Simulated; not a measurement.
**Relaxing random alloy of the diamond Si-C (dilute carbon) line, x = 0.0469 (64 atoms)**

The cell holds 64 atoms: 61 Si and 3 C. Its edges and angles: a = 10.721 Å, b = 10.725 Å, c = 10.743 Å, α = 90.0°, β = 90.0°, γ = 90.0°. It derives from Si (diamond Si-C (dilute carbon)) and C, repeated 2×2×2. diamond Si-C (dilute carbon): 64 atoms, 3 of 64 Si sites given to C at random, cell and internal coordinates interpolated linearly between the end members (Vegard's rule), displaced by a Gaussian of 0.02 Å. Lattice constants are starting values near those of PBE; then relaxed.

- method: Kohn-Sham DFT, PBE, PAW (set soft_2), plane waves (and 3 further levels or steps)
- program: unnamed code
- settings of one run: cutoff 420 eV, 2×2×2 k-mesh, Fermi-Dirac occupations, smearing width 0.025 eV, threads 4, repeats 1×1×1, PAW set soft 2
- cost: 7 runs, 7.9 min in all on 4 threads of AMD EPYC 7B13 (Zen 3), shared host (the runs of this entry)
- notes: The highest filled and lowest empty levels differ by 0.390 eV (on the run’s k-points); a semilocal functional tends to put such gaps too low. The host structure and its lattice constant were typed by rule, without a check against the phase diagram.
- energy change in the relaxation: -95.58 meV/atom
- r.m.s. displacement: 0.164 Å
- largest displacement: 0.436 Å
- free energy per atom: -617.6989 eV/atom
- density: 2.351 g/cm³
- pressure: 0.005742 GPa
- r.m.s. force component: 0.00486 eV/Å
- spacing of highest filled and lowest empty level: 0.3895 eV
- wall time of the 7 DFT runs: 7.9 min

Relaxation lowers the energy by 95.6 meV/atom and moves atoms by 0.16 Å r.m.s.; the r.m.s. force component goes from 0.71 to 0.0049 eV/Å. Displacements are taken in the final cell, so they leave out its strain. By the final cutoffs 0 of 116 bonded pairs parted and 12 joined. The cell shrank by 0.8 % in volume.

[Hosts, paths, dates, database ids (printed as entryN), source tags and the programs' standing remarks are cut or masked in the printed files.]
